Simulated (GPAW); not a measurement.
# As K-edge XANES of zinc-blende (GaAs)₁₋ₓ(AlAs)ₓ at x = 0.125, part 3 of 3

Aim: the As K edge in zinc-blende (GaAs)₁₋ₓ(AlAs)ₓ at x = 0.125, one member of a composition series.

GPAW 26.7.0; X-ray absorption from dipole matrix elements to empty bands, plane-wave PAW PBE.

So far. Step 5 (Spectrum with XCH, As atom 2): Main maxima below 27 eV (height): 4.6 eV (1.51), 7.6 eV (1.29), 13.4 eV (0.84), 18.6 eV (0.91) and 25.6 eV (1.07). A K edge sees empty p states on the absorber. Step 5 (Spectrum with XCH, As atom 2): The energy difference (zero at 11902 eV) isn't read as a photon energy: for so heavy an absorber the terms left out (the hole's spin, the functional's error) amount to tens of eV or more.

## Step 7: Spectrum with XCH, Ga atom 1

The holes are 8.0 Å apart. The excited electron is kept in the cell, where it fills the lowest empty states and screens the hole. After the field has converged, empty bands are computed with the density fixed and the dipole matrix elements are summed.

The absorber has 4 As at 2.45 Å (tetrahedral).

xas.py

```python
import numpy as np
from ase import Atoms
from ase.parallel import parprint, paropen
from gpaw import GPAW, PW, FermiDirac, Mixer, MixerDif, setup_paths
from gpaw.test import gen
setup_paths.insert(0, '.')
gen('Ga', name='fch1s', xcname='PBE', corehole=(1, 0, 1), write_xml=True)
from gpaw.mpi import world
world.barrier()

atoms = Atoms('GaAsGaAsGaAsGaAsGaAsGaAsAlAsGaAs',
    cell=[[0, 5.654, 5.654],
     [5.654, 0, 5.654],
     [5.654, 5.654, 0]],
    scaled_positions=[[0.0002771, 0.0011362, 0.9995288],
     [0.123968, 0.1259637, 0.1261633],
     [0.0012546, 0.9978324, 0.5011189],
     [0.1262432, 0.1247346, 0.624294],
     [0.9973442, 0.5013161, 0.0013959],
     [0.1267006, 0.6255984, 0.1230652],
     [0.9977422, 0.4998143, 0.4982937],
     [0.1220815, 0.6232799, 0.6263336],
     [0.4990655, 0.0017495, 0.0020972],
     [0.6248799, 0.1285277, 0.1249373],
     [0.5015873, 0.0015381, 0.5002966],
     [0.6258728, 0.1256143, 0.6267846],
     [0.4998948, 0.5017049, 0.0001626],
     [0.6218775, 0.6263961, 0.1266115],
     [0.4971151, 0.5008747, 0.5022095],
     [0.6224832, 0.6261204, 0.6269746]],
    pbc=True)
atoms.calc = calc = GPAW(legacy_gpaw=True, mode=PW(400, force_complex_dtype=True), xc='PBE', setups={0: 'fch1s'},
    kpts={'size': (3, 3, 3), 'gamma': True}, occupations=FermiDirac(0.04),
    charge=-1, mixer=Mixer(0.1, 5, 50), maxiter=150,
    convergence={'density': 0.0001, 'eigenstates': 1e-6}, txt='scf.txt')
energy = atoms.get_potential_energy() + calc.get_reference_energy()
ef = calc.get_fermi_level()
out = dict(energy=energy, fermi=ef, forces=atoms.get_forces().tolist())
parprint(f'all-electron energy {energy:.4f} eV, Fermi level {ef:.4f} eV')
ev = np.array([[calc.get_eigenvalues(k, s) for k in range(len(calc.get_ibz_k_points()))] for s in range(calc.get_number_of_spins())])
out['homo'], out['lumo'], out['counts'] = ev[ev < ef].max(), ev[ev > ef].min(), sorted(set((ev < ef).sum((0, 2)).tolist()))
out['filled'] = (ev[:, 0] < ef).sum(1).tolist()

from ase.units import Ha
from gpaw.xas import dipole_matrix_elements
nb = int(calc.get_number_of_electrons() / 2) + 185
top, nb = nb, nb + 8 + nb // 12
nscf = calc.fixed_density(kpts={'size': (4, 4, 4), 'gamma': True}, nbands=nb,
    convergence={'bands': top, 'eigenstates': 5e-3}, maxiter=60, txt='nscf.txt')
cell = atoms.cell.array
ops = [cell.T @ U.T @ np.linalg.inv(cell.T) for U in nscf.wfs.kd.symmetry.op_scc]
filled = [32]  # bands filled in the ground state, by spin
E = np.arange(-6, 30, 0.1)
fwhm = np.interp(E, [4, 25], [1.82, 3.5])
Y, X, zero, highest = 0, 0, 1e9, 1e9
for spin in range(nscf.get_number_of_spins()):
    wfs = nscf.wfs
    mine = wfs.bd.get_slice()  # this rank's bands
    A = dipole_matrix_elements(wfs.setups[0])
    eps = np.zeros((wfs.kd.nibzkpts, nb))
    d = np.zeros((3, A.shape[1], wfs.kd.nibzkpts, nb), complex)
    for kpt in wfs.kpt_u:
        if kpt.s == spin and 0 in kpt.P_ani:
            eps[kpt.k, mine] = kpt.eps_n * Ha
            d[:, :, kpt.k, mine] = (kpt.weight * wfs.nspins / 2) ** 0.5 * np.inner(A, kpt.P_ani[0])
    world.sum(eps)
    world.sum(d)
    T = np.einsum('amkn,bmkn->abkn', d, d.conj()).real
    T = sum(np.einsum('ai,ijkn,bj->abkn', R, T, R) for R in ops) / len(ops)
    empty = np.ones_like(eps, bool) & (np.arange(nb) >= filled[spin])
    zero, highest = min(zero, eps[empty].min()), min(highest, eps[:, top - 1].min())
    lines = [(eps, T, empty)] if spin == 0 else lines + [(eps, T, empty)]
for eps, T, empty in lines:
    f = np.einsum('aakn->akn', T).reshape(3, -1)
    x = eps.ravel() - zero
    w = np.interp(x, E, fwhm) / 2.35482
    g = np.exp(-0.5 * ((E[:, None] - x) / w) ** 2) / (w * (2 * np.pi) ** 0.5)
    Y = Y + (f * empty.ravel()) @ g.T
    X = X + (f * ~empty.ravel()) @ g.T
out.update(E=E.round(2).tolist(), xas=Y.tolist(), xes=X.tolist(), zero=zero, valid=highest - zero, nk=len(eps), nb=nb)
for i in range(0, len(E), 10):
    parprint(f'{E[i]:7.2f}', *(f'{v:10.3e}' for v in Y[:, i]))
import json
with paropen('out.json', 'w') as f:
    json.dump(out, f)
```

Run with:

```console
$ OMP_NUM_THREADS=1 mpirun -n 4 gpaw python xas.py
```

Numbers of over 12 decimals in the logs are rounded to 6 here.

Log:

```text
Input parameters:
  charge: -1
  convergence: {density: 0.0001,
                eigenstates: 1e-06}
  kpts: {gamma: True,
         size: (3, 3, 3)}
  maxiter: 150
  mixer: {backend: pulay,
          beta: 0.1,
          method: separate,
          nmaxold: 5,
          weight: 50}
  mode: {ecut: 400.0,
         force_complex_dtype: True,
         name: pw}
  occupations: {fixmagmom: False,
[...]
*p    :     0.585016
*d    :     0.000000
--------------------------------

Diagonalizing with gridspacing h=0.050

state   all-electron     PAW
-------------------------------
4s:      -0.719303    -0.719529
4p:      -0.414984    -0.415179
*d:                   -0.111571
*f:                   -0.022852
-------------------------------
all-electron energy -858485.2361 eV, Fermi level 6.1134 eV
[...]
28.00  1.196e-07  1.197e-07  1.216e-07
  29.00  1.223e-07  1.228e-07  1.248e-07
[key lines of the parts left out:]
Converged after 16 iterations.
Dipole moment: (-27.981740, -27.374149, -27.137061) |e|*Ang
Free energy:    -74.762672
Fermi level: 6.11340
```

Elapsed: 6 min, on 4 MPI ranks of Arm Neoverse V1, shared host; peak memory 0.72 GiB.

The Ga K spectrum, Ga atom 1, excited-electron core hole (neutral cell) (energy from the bottom of the conduction band, which holds the excited electron; intensity scaled to a mean of 1 over the first 20 eV):

| E (eV) | isotropic | ε ∥ x | ε ∥ z |
| --- | --- | --- | --- |
| -2.0 | 0.00 | 0.00 | 0.00 |
| -1.4 | 0.00 | 0.00 | 0.00 |
| -0.8 | 0.01 | 0.01 | 0.01 |
| -0.2 | 0.06 | 0.06 | 0.06 |
| 0.4 | 0.19 | 0.19 | 0.19 |
| 1.0 | 0.43 | 0.42 | 0.44 |
| 1.6 | 0.74 | 0.72 | 0.76 |
| 2.2 | 1.05 | 1.02 | 1.08 |
| 2.8 | 1.33 | 1.29 | 1.37 |
| 3.4 | 1.61 | 1.59 | 1.63 |
| 4.0 | 1.85 | 1.86 | 1.82 |
| 4.6 | 1.84 | 1.88 | 1.77 |
| 5.2 | 1.56 | 1.60 | 1.49 |
| 5.8 | 1.25 | 1.27 | 1.21 |
| 6.4 | 1.06 | 1.07 | 1.06 |
| 7.0 | 1.01 | 1.01 | 1.03 |
| 7.6 | 0.99 | 0.98 | 1.03 |
| 8.2 | 0.94 | 0.92 | 0.99 |
| 8.8 | 0.89 | 0.86 | 0.93 |
| 9.4 | 0.88 | 0.86 | 0.92 |
| 10.0 | 0.93 | 0.92 | 0.95 |
| 10.6 | 1.02 | 1.02 | 1.02 |
| 11.2 | 1.14 | 1.15 | 1.12 |
| 11.8 | 1.22 | 1.24 | 1.20 |
| 12.4 | 1.24 | 1.24 | 1.22 |
| 13.0 | 1.16 | 1.17 | 1.15 |
| 13.6 | 1.04 | 1.04 | 1.03 |
| 14.2 | 0.91 | 0.91 | 0.90 |
| 14.8 | 0.80 | 0.80 | 0.79 |
| 15.4 | 0.71 | 0.72 | 0.70 |
| 16.0 | 0.67 | 0.68 | 0.65 |
| 16.6 | 0.68 | 0.69 | 0.66 |
| 17.2 | 0.72 | 0.73 | 0.70 |
| 17.8 | 0.77 | 0.78 | 0.76 |
| 18.4 | 0.80 | 0.81 | 0.80 |
| 19.0 | 0.80 | 0.80 | 0.81 |
| 19.6 | 0.78 | 0.77 | 0.79 |
| 20.2 | 0.75 | 0.75 | 0.76 |
| 20.8 | 0.74 | 0.74 | 0.75 |
| 21.4 | 0.74 | 0.74 | 0.74 |
| 22.0 | 0.74 | 0.74 | 0.74 |
| 22.6 | 0.74 | 0.74 | 0.74 |
| 23.2 | 0.72 | 0.73 | 0.72 |
| 23.8 | 0.71 | 0.72 | 0.71 |
| 24.4 | 0.71 | 0.71 | 0.71 |
| 25.0 | 0.71 | 0.71 | 0.71 |
| 25.6 | 0.72 | 0.72 | 0.72 |
| 26.2 | 0.74 | 0.74 | 0.74 |
| 26.8 | 0.76 | 0.76 | 0.77 |
| 27.4 | 0.78 | 0.78 | 0.79 |

Main maxima below 27 eV (height): 4.2 eV (1.89), 12.2 eV (1.24) and 18.6 eV (0.81). 

The energy difference (zero at 10401 eV) isn't read as a photon energy: for so heavy an absorber the terms left out (the hole's spin, the functional's error) amount to tens of eV or more.

## Step 8: What came out

| Quantity | Value |
| --- | --- |
| absorber and edge | As K, atom 2 of the ground-state input (counted from 1) |
| surroundings | 4 Ga at 2.45 Å (tetrahedral) |
| highest intensity below 24 eV | 4.6 eV above the zero, height 1.51 |

In words: The As K edge of atom 2, with 4 Ga at 2.45 Å (tetrahedral), has its highest intensity of the first 24 eV at 4.6 eV above the zero, 1.5 times the mean level of the first 20 eV (Gaussian full width 2.14 eV up to 4 eV, rising linearly to 3.5 eV at 25 eV). The script folds with a Gaussian, whereas the core hole's own line is a Lorentzian, so the onset is too steep and the first peak too high.

[Banner, clock and machine lines of the logs are left out without a mark of their own.]

[Logs are printed without paths, hosts, clocks, repeated set-up lines and the standing remarks that a program may print on its own settings, such as how far it seeks lower states.]

[Hosts, paths, dates, database ids (printed as entryN), source tags and the programs' standing remarks are cut or masked in the printed files.]

[Lists of maxima count a maximum above −3 eV only where it reaches 4 % of the highest in the window and stands out from its surroundings by 2 % of it (1.5 % where it reaches 55 %); shoulders and weaker maxima are passed over, and of the rest the first, up to two pre-edge ones and the few strongest are named.]
